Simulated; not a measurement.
# Sensitivity of the G0W0 gap of InAs (honeycomb monolayer)

A base run on InAs (honeycomb monolayer), then changed inputs.

Main program and level: unnamed code; G0W0 on PBE, plane waves, PAW; PAW set soft_1.

In doubt: GW ran without a cut-off Coulomb interaction for the vacuum (step 4), so the values of those runs are not to be relied on.

### Step 1. The structure

The cell holds 2 atoms: 1 In and 1 As. Its edges and angles: a = 4.359 Å, b = 4.359 Å, c = 24.500 Å, α = 90.0°, β = 90.0°, γ = 120.0°. Vacuum lies along c.

Coordinates:

```cif
data_structure
_symmetry_space_group_name_H-M 'P 1'
_symmetry_Int_Tables_number 1
_cell_length_a 4.3594
_cell_length_b 4.3594
_cell_length_c 24.5000
_cell_angle_alpha 90.000
_cell_angle_beta 90.000
_cell_angle_gamma 120.000
_cell_volume 403.23
loop_
_atom_site_label
_atom_site_type_symbol
_atom_site_fract_x
_atom_site_fract_y
_atom_site_fract_z
_atom_site_occupancy
In1 In 0.33333 0.66667 0.48649 1
As2 As 0.66667 0.33333 0.51351 1
```

The structure was relaxed with PBE. The runs that relaxed it are not among those shown. The Coulomb interaction is cut off across the vacuum.

### Step 2. The base run: 3×3×1 mesh, 363 empty bands, screening to 54 eV, PAW set soft_1 files

Now the one-shot GW correction: screening in the RPA, then the self-energy of the levels asked for. This step takes PAW set soft_1 files.

File input.yaml:

```yaml
crystal:
  lattice:
    - [4.3594394178, 0.0, 0.0]
    - [-2.1797197089, 3.7753852821, 0.0]
    - [0.0, 0.0, 24.5]
  atoms:
    - { symbol: In, position: [0.3333333333, 0.6666666667, 0.4864945699] }
    - { symbol: As, position: [0.6666666667, 0.3333333333, 0.5135054301] }
  periodic: [true, true, false]
kpoints:
  mp_grid: { grid: [3, 3, 1] }
hamiltonian:
  xc: pbe
  pseudopotentials: { kind: paw, paw: { folder: soft_1 } }
scf:
  occupations: { method: fixed }
gw:
  n_empty_bands: 363
  ecut_chi: 54.0
  qp_bands: [v2, c2]
  qp_kpoints: band_edges
  screening: { model: contour_deformation }
```

On the command line:

```bash
$ dft run input.yaml --threads 4 --pin off --max-ram 17510MiB --backend cpu --events-out ev --progress --plain --runs-dir out
```

Numbers of over 12 decimals in the logs are rounded to 6 here.

What it wrote:

```text
Engine: dft, aarch64-unknown-linux-gnu
Pseudopotentials: kind: paw
Pseudopotential: In, paw, valence charge 13, recommended cutoff 420 eV (normal), soft_1/In.paw
Pseudopotential: As, paw, valence charge 15, recommended cutoff 420 eV (normal), soft_1/As.paw
Functional definition: PBE
  parameter kappa = 0.804
  parameter beta = 0.066725
  exchange = pbe_x(kappa = kappa, mu = beta*pi^2/3)
  correlation = pbe_c(beta = beta)
Crystal: 2 atoms, lattice volume = 403.235 Å³
Basis set: ecut = 420 eV, 7947 PW (Γ)
Bands: 18, of which v1, the nominal top of the filled ones, is band 14 counted from 1 (13 counted from 0)
Symmetry: 6 space group operations
Space group: P3m1 (ITA 156), of the structure as read, at distance tolerance 7.4e-5 Å
k-points: 3 of 9 (time reversal used)
Non-local potential: In, projectors of the file, l = 0: 2, l = 1: 2, l = 2: 2, l = 3: 1
Non-local potential: As, projectors of the file, l = 0: 2, l = 1: 2, l = 2: 3, l = 3: 1
PAW form: soft (Blöchl's): semilocal exchange-correlation on the pseudo side does not see the compensation charge
PAW one-centre angular grid: In, 590 points (default); XC on 64 Gauss nodes
PAW one-centre angular grid: As, 590 points (default); XC on 64 Gauss nodes
Initial density: superposition of atomic densities (neutral atoms: chi_scale 0, normalization atom)
Initial wavefunctions: pseudopotential atomic-orbital guess
Functional: x = pbe(κ = 0.804, μ = 0.219515), c = pbe(β = 0.066725)
SCF iter   1: F=—  HF=-10453.967126 eV  |F-HF|=—  |Δ(HF+E_count)|=         —  Δρ=1.34e-2  dr2=1.94e0  ethr=3.10e-3  ⟨swp⟩=5.3  Hψ=271  notcnv=0  defer=6
preconditioner: auto → Resta (q_TF=auto, 1.749 Å⁻¹)  ε∞=1.3  [insulator: Δε(μ)=1.054 eV  Ē_g=13.554 eV  n_scr=42 (ndim 8)  ℏωp=7.8 eV  f_vac=0.781  ε∞_Penn≈1.3  vacuum switching on, ρ_ref=1.3e-2 e/Å³]
SCF iter   2: F=—  HF=-10453.673203 eV  |F-HF|=—  |Δ(HF+E_count)|=   2.94e-1  Δρ=7.86e-3  dr2=1.09e0  ethr=3.10e-3  ⟨swp⟩=4.3  Hψ=129  notcnv=0  defer=6
SCF iter   3: F=—  HF=-10453.506573 eV  |F-HF|=—  |Δ(HF+E_count)|=   1.67e-1  Δρ=4.24e-3  dr2=1.55e-1  ethr=3.10e-3  ⟨swp⟩=4.7  Hψ=107  notcnv=0  defer=6
SCF iter   4: F=—  HF=-10453.483529 eV  |F-HF|=—  |Δ(HF+E_count)|=   2.30e-2  Δρ=1.66e-3  dr2=1.22e-2  ethr=5.53e-4  ⟨swp⟩=4.0  Hψ=118  notcnv=0  defer=6
SCF iter   5: F=—  HF=-10453.483125 eV  |F-HF|=—  |Δ(HF+E_count)|=   4.04e-4  Δρ=3.72e-4  dr2=3.66e-4  ethr=4.34e-5  ⟨swp⟩=3.3  Hψ=90  notcnv=0  defer=6
SCF iter   6: F=—  HF=-10453.483336 eV  |F-HF|=—  |Δ(HF+E_count)|=   2.11e-4  Δρ=8.51e-5  dr2=1.75e-5  ethr=1.31e-6  ⟨swp⟩=3.0  Hψ=109  notcnv=0  defer=6
SCF iter   7: F=—  HF=-10453.483353 eV  |F-HF|=—  |Δ(HF+E_count)|=   1.70e-5  Δρ=1.50e-5  dr2=7.48e-7  ethr=6.26e-8  ⟨swp⟩=3.3  Hψ=113  notcnv=0  defer=6
SCF iter   8: F=-10453.483353 eV  HF=-10453.483353 eV  |F-HF|=4.20e-8  |Δ(HF+E_count)|=   3.17e-8  Δρ=3.71e-6  dr2=4.81e-8  ethr=3.57e-10  ⟨swp⟩=13.7  Hψ=320  notcnv=0
SCF 1 converged in 8 iterations: F = -10453.483353 eV  dr2 = 4.81e-8
[...]
NSCF: frozen V_eff on 3 k-points
G₀W₀ screening: q 1/3
[... further progress lines ...]
NSCF: frozen V_eff on 1 k-points
SCF converged after 8 iterations
Free energy (F): -10453.483353 eV
Harris-Foulkes:  -10453.483353 eV  (|F-HF|=4.20e-8)
Internal energy: -10453.483353 eV  (E = F + TS)
E sigma→0 (E₀):  -10453.483353 eV
Fermi energy:    -4.928210 eV
--- Per-component energies (eV) ---
  E_band       = -652.281522
  E_kinetic    = 314.332862
  E_local      = -26779.657930  (includes V_loc(G=0)·N_el)
  E_nonlocal   = -66.361468
  E_hartree    = 13214.739552
  E_xc         = -211.998582
  E_vxc        = -161.158978  (∫ρ·V_xc dr)
  E_paw        = -6222.387679  (= ΣΔE_a)
  E_vpaw       = -388.921824  (= ΣTr[D̂ρ^β])
  E_aug_tail   = 0.000148  (compensation charges beyond the density's cutoff)
  E_ewald      = 9297.849745
  E_smearing   = -0.000000  (= −TS)
  E_closure    = -0.000000  (closes the sum)
  Σ components = -10453.483353   (vs F -10453.483353, Δ=0.00e0)
--- Band table (eV) ---
  k-point 0: bands = [... 10 lower, -15.2580, -7.1919, -4.9282, -4.9282, -4.1717, -1.7582 (-1.7582°), -0.2154, 0.0116]
  k-point 1: bands = [... 10 lower, -14.5465, -9.1424, -5.9021, -5.7898, -2.8620, -1.9256, 0.1596, 0.9308]
  k-point 2: bands = [... 10 lower, -14.0291, -9.9292, -7.4542, -4.9544, -3.1687, 0.1362, 0.7059, 1.2116]
  ° read free of the cell's end (the report's vacuum.weakly_bound_levels)
--- G₀W₀: contour deformation, 7 samples at zero and on the imaginary axis and 2 off it, 9 q-points, 363 empty bands' worth ---
  eigenvalues of the whole cell's RPA ε∞ on this k-mesh (on a slab, of 1 + 4πα/V) = 1.1254, 22.9890, 22.9890; static W/v taken at q = 0 is 0.292408
  bands read: the sum over 377 bands ends inside a degenerate multiplet in 1 slot, whose members it reads at an even weight; the widest, k=0: bands 377 to 378 (counted from 1) at 1/2 each
  gw.qp_kpoints: band_edges: 3 of 3 stored k-points solved, in 1 pass; an edge of the gap read off the rows below is read off those points alone
  `?` marks the rows in doubt; gw_qp.tsv's column doubts and the gw_qp event give each row's grounds
    ik  band        ε_KS         Σx   Σc(E_QP)       V_xc       Z   E_QP_lin       E_QP  E_QP is
     0    13     -4.9282   -16.5525     1.9912   -14.4653  0.6331    -5.0251    -5.0243  root
     0    14     -4.9282   -16.5525     1.9912   -14.4653  0.6331    -5.0251    -5.0243  root
     0    15     -4.1717    -9.0260    -3.5487   -12.8315  0.6423    -3.9087    -3.9150  root
     0    16     -1.7582    -3.7107    -2.8019    -6.4420  0.6727    -1.8282    -1.8287  root
     1    13     -5.9021   -15.7360     2.2224   -13.3859  0.6147    -6.0314    -6.0298  root
     1    14     -5.7898   -13.0420     1.8792   -11.0006  0.5944    -5.9549    -5.9520  root ?
     1    15     -2.8620    -8.1472    -3.5370   -11.8386  0.6313    -2.7052    -2.7076  root
     1    16     -1.9256    -5.7592    -3.6942    -9.4715  0.6656    -1.9074    -1.9075  root
     2    13     -7.4542   -14.4097     2.5876   -11.6926  0.5556    -7.5862    -7.5836  root ?
     2    14     -4.9544   -13.9067     1.7121   -12.0647  0.6104    -5.0862    -5.0844  root
     2    15     -3.1687    -6.5797    -3.4170   -10.0651  0.6406    -3.0999    -3.1003  root
     2    16      0.1362    -3.7096    -3.4926    -7.0481  0.6824    -0.0163    -0.0179  root
```

The job ended after 56 s (4 threads of Arm Neoverse V1, shared host; peak memory 2.6 GiB).

Numbers from this step:

```yaml
bands_summed: 377
plane_waves_in_the_screening_matrix: 383
q_points_in_the_mesh: 9
g0w0_gap_on_the_mesh: 1.109 eV
k_of_the_valence_top: 0, 0, 0
k_of_the_conduction_bottom: 0, 0, 0
starting_gap_on_the_mesh: 0.7565 eV
z_at_the_valence_top: 0.6331
z_at_the_conduction_bottom: 0.6423
least_direct_g0w0_gap_on_the_computed_points: 1.109 eV
```

The gap on the mesh goes from 0.76 eV to 1.11 eV, a correction of +0.35 eV. Between the two edge states, bare exchange in place of the xc potential would open the gap by 5.89 eV, and correlation takes back 5.54 eV.

### Step 3. Variant: taller cell

The cell differs from the one that the last finished run ended in (c 24.500 → 36.500 Å).

input.yaml, the sections that differ from step 2:

```yaml
crystal:
  lattice:
    - [4.3594394178, 0.0, 0.0]
    - [-2.1797197089, 3.7753852821, 0.0]
    - [0.0, 0.0, 36.5]
  atoms:
    - { symbol: In, position: [0.3333333333, 0.6666666667, 0.4909347113] }
    - { symbol: As, position: [0.6666666667, 0.3333333333, 0.5090652887] }
  periodic: [true, true, false]
gw:
  n_empty_bands: 541
  ecut_chi: 54.0
  qp_bands: [v2, c2]
  qp_kpoints: band_edges
  screening: { model: contour_deformation }
# kpoints, hamiltonian, scf: as in step 2
```

What it wrote:

```text
[...]
Crystal: 2 atoms, lattice volume = 600.738 Å³
Basis set: ecut = 420 eV, 11839 PW (Γ)
Bands: 18, of which v1, the nominal top of the filled ones, is band 14 counted from 1 (13 counted from 0)
[... 1 set-up line as in the run before ...]
[...]
k-points: 3 of 9 (time reversal used)
[...]
SCF iter   1: F=—  HF=-10453.967914 eV  |F-HF|=—  |Δ(HF+E_count)|=         —  Δρ=1.10e-2  dr2=1.95e0  ethr=3.10e-3  ⟨swp⟩=6.3  Hψ=272  notcnv=0  defer=5
[...]
SCF iter   9: F=-10453.483346 eV  HF=-10453.483346 eV  |F-HF|=1.68e-9  |Δ(HF+E_count)|=   2.59e-9  Δρ=9.22e-7  dr2=5.90e-9  ethr=3.57e-10  ⟨swp⟩=14.7  Hψ=301  notcnv=0
SCF 1 converged in 9 iterations: F = -10453.483346 eV  dr2 = 5.90e-9
[...]
NSCF: frozen V_eff on 3 k-points
G₀W₀ screening: q 1/3
[... further progress lines ...]
[...]
SCF converged after 9 iterations
Free energy (F): -10453.483346 eV
[...]
Internal energy: -10453.483346 eV  (E = F + TS)
E sigma→0 (E₀):  -10453.483346 eV
Fermi energy:    -4.928279 eV
[...]
--- Band table (eV) ---
  k-point 0: bands = [... 10 lower, -15.2580, -7.1919, -4.9283, -4.9283, -4.1718, -1.7582 (-1.7582°), -0.3818, -0.0224]
  k-point 1: bands = [... 10 lower, -14.5466, -9.1424, -5.9022, -5.7899, -2.8621, -1.9256, 0.1575, 0.8088]
  k-point 2: bands = [... 10 lower, -14.0292, -9.9293, -7.4542, -4.9545, -3.1687, 0.1362, 0.7059, 1.2117]
  ° read free of the cell's end (the report's vacuum.weakly_bound_levels)
[...]
0    13     -4.9283   -16.5526     1.9904   -14.4653  0.6331    -5.0260    -5.0252  root
     0    14     -4.9283   -16.5526     1.9904   -14.4653  0.6331    -5.0260    -5.0252  root
     0    15     -4.1718    -9.0262    -3.5504   -12.8315  0.6423    -3.9106    -3.9169  root
     0    16     -1.7582    -3.7093    -2.8019    -6.4396  0.6728    -1.8293    -1.8299  root
     1    13     -5.9022   -15.7360     2.2215   -13.3859  0.6147    -6.0324    -6.0307  root
     1    14     -5.7899   -13.0421     1.8776   -11.0006  0.5945    -5.9566    -5.9536  root ?
     1    15     -2.8621    -8.1473    -3.5385   -11.8386  0.6313    -2.7069    -2.7093  root
     1    16     -1.9256    -5.7592    -3.6956    -9.4715  0.6656    -1.9088    -1.9088  root
     2    13     -7.4542   -14.4098     2.5872   -11.6926  0.5555    -7.5866    -7.5841  root ?
     2    14     -4.9545   -13.9067     1.7101   -12.0647  0.6104    -5.0882    -5.0864  root
     2    15     -3.1687    -6.5797    -3.4186   -10.0651  0.6406    -3.1015    -3.1019  root
     2    16      0.1362    -3.7096    -3.4935    -7.0480  0.6824    -0.0172    -0.0189  root
```

Run time: 2.4 min. Hardware: 4 threads; peak memory 5.4 GiB.

The G0W0 gap on the mesh is 1.108 eV.

Against the base:

```csv
setting,base,variant
empty bands,363,541
cell height (Å),24.5,36.5
```

```csv
quantity,variant,base
starting gap on the mesh,0.757,0.756
G0W0 gap on the mesh,1.108,1.109
least direct G0W0 gap on the computed points,1.108,1.109
Z at the valence top,0.633,0.633
Z at the conduction bottom,0.642,0.642
```

### Step 4. Variant: repeated sheets, Coulomb interaction not cut

The cell differs from the one that the last finished run ended in (c 36.500 → 12.600 Å).

input.yaml, the sections that differ from step 3:

```yaml
crystal:
  lattice:
    - [4.3594394178, 0.0, 0.0]
    - [-2.1797197089, 3.7753852821, 0.0]
    - [0.0, 0.0, 12.6]
  atoms:
    - { symbol: In, position: [0.3333333333, 0.6666666667, 0.4737394415] }
    - { symbol: As, position: [0.6666666667, 0.3333333333, 0.5262605585] }
  periodic: [true, true, true]
gw:
  n_empty_bands: 186
  ecut_chi: 54.0
  qp_bands: [v2, c2]
  qp_kpoints: band_edges
  screening: { model: contour_deformation }
# kpoints, hamiltonian, scf: as in step 3
```

What it wrote:

```text
[...]
Crystal: 2 atoms, lattice volume = 207.378 Å³
Basis set: ecut = 420 eV, 4069 PW (Γ)
Bands: 18, of which v1, the nominal top of the filled ones, is band 14 counted from 1 (13 counted from 0)
[... 1 set-up line as in the run before ...]
[...]
k-points: 3 of 9 (time reversal used)
[...]
SCF iter   1: F=—  HF=-10453.968475 eV  |F-HF|=—  |Δ(HF+E_count)|=         —  Δρ=1.88e-2  dr2=1.84e0  ethr=3.10e-3  ⟨swp⟩=5.0  Hψ=250  notcnv=0  defer=5
[...]
SCF iter   9: F=-10453.486893 eV  HF=-10453.486893 eV  |F-HF|=6.80e-10  |Δ(HF+E_count)|=   1.08e-7  Δρ=1.49e-6  dr2=5.20e-9  ethr=3.57e-10  ⟨swp⟩=9.3  Hψ=221  notcnv=0
SCF 1 converged in 9 iterations: F = -10453.486893 eV  dr2 = 5.20e-9
[...]
G₀W₀ screening: q 1/3
[... further progress lines ...]
[...]
SCF converged after 9 iterations
Free energy (F): -10453.486893 eV
[...]
Internal energy: -10453.486893 eV  (E = F + TS)
E sigma→0 (E₀):  -10453.486893 eV
Fermi energy:    -1.678200 eV
[...]
--- Band table (eV) ---
  k-point 0: bands = [... 10 lower, -12.0073, -3.9339, -1.6782, -1.6782, -0.9310, 1.5468, 3.2482, 3.2626]
  k-point 1: bands = [... 10 lower, -11.2955, -5.8911, -2.6519, -2.5381, 0.3914, 1.3391, 3.4146, 4.5656]
  k-point 2: bands = [... 10 lower, -10.7780, -6.6786, -4.2040, -1.7065, 0.0951, 3.4097, 3.9494, 4.4905]
[...]
0    13     -1.6782   -16.5859     2.0470   -14.4646  0.6533    -1.7529    -1.7525  root
     0    14     -1.6782   -16.5859     2.0470   -14.4646  0.6533    -1.7529    -1.7525  root
     0    15     -0.9310    -9.0012    -3.5468   -12.8110  0.6631    -0.6628    -0.6680  root
     0    16      1.5468    -3.6691    -2.9439    -6.5468  0.6898     1.4810     1.4806  root
     1    13     -2.6519   -15.7733     2.2769   -13.3858  0.6340    -2.7634    -2.7624  root
     1    14     -2.5381   -13.1628     1.9771   -11.0069  0.6114    -2.7198    -2.7168  root
     1    15      0.3914    -8.1133    -3.5695   -11.8507  0.6526     0.5615     0.5593  root
     1    16      1.3391    -5.7348    -3.7402    -9.4981  0.6892     1.3623     1.3623  root
     2    13     -4.2040   -14.4538     2.6401   -11.6931  0.5752    -4.3263    -4.3246  root ?
     2    14     -1.7065   -14.0023     1.8023   -12.0636  0.6287    -1.8445    -1.8429  root
     2    15      0.0951    -6.5300    -3.4647   -10.0764  0.6609     0.1774     0.1769  root
     2    16      3.4097    -3.6923    -3.5595    -7.0895  0.7006     3.2489     3.2475  root
```

Wall time 9.7 s (4 threads); peak memory 0.96 GiB; 33 s of CPU time.

Against the base:

```csv
setting,base,variant
empty bands,363,186
cell height (Å),24.5,12.6
Coulomb cut-off,across the vacuum,none
```

```csv
quantity,variant,base
starting gap on the mesh,0.747,0.756
G0W0 gap on the mesh,1.085,1.109
least direct G0W0 gap on the computed points,1.085,1.109
Z at the valence top,0.653,0.633
Z at the conduction bottom,0.663,0.642
```

### Step 5. What came out

* base: 1.11 eV, 56 s
* taller cell: 1.11 eV, 2.4 min
* repeated sheets, Coulomb interaction not cut: 1.08 eV, 9.7 s

What this shows: Taller cell: the gap moves by −0.001 eV and the time by a factor of 2.6. The variant differs from the base in empty bands and cell height together, so the change can't be laid to one of them. Repeated sheets, Coulomb interaction not cut: the gap moves by −0.02 eV and the time by a factor of 0.17; such settings are too crude to quote. The variant differs from the base in empty bands, cell height and Coulomb cut-off together, so the change can't be laid to one of them. All runs here use a coarse mesh and modest cutoffs; they test settings and are not final values. The mesh in the plane is coarse for a sheet; gap and any exciton binding can still move on denser ones. The many-body steps are scalar-relativistic: spin-orbit coupling is not in them.

[Paths, hosts, dates, memory and timing lines, banners, echoed tables and standing remarks are left out of the program output.]

[Logs are printed without paths, hosts, clocks, repeated set-up lines and the standing remarks that a program may print on its own settings, such as how far it seeks lower states.]

[Runs of the session that timed out or met a known fault of the program may be left out.]

[Cells called generated may have been cut or substituted from an entry of the Crystallography Open Database or the Materials Project.]

[Hosts, paths, dates, database ids (printed as entryN), source tags and the programs' standing remarks are cut or masked in the printed files.]
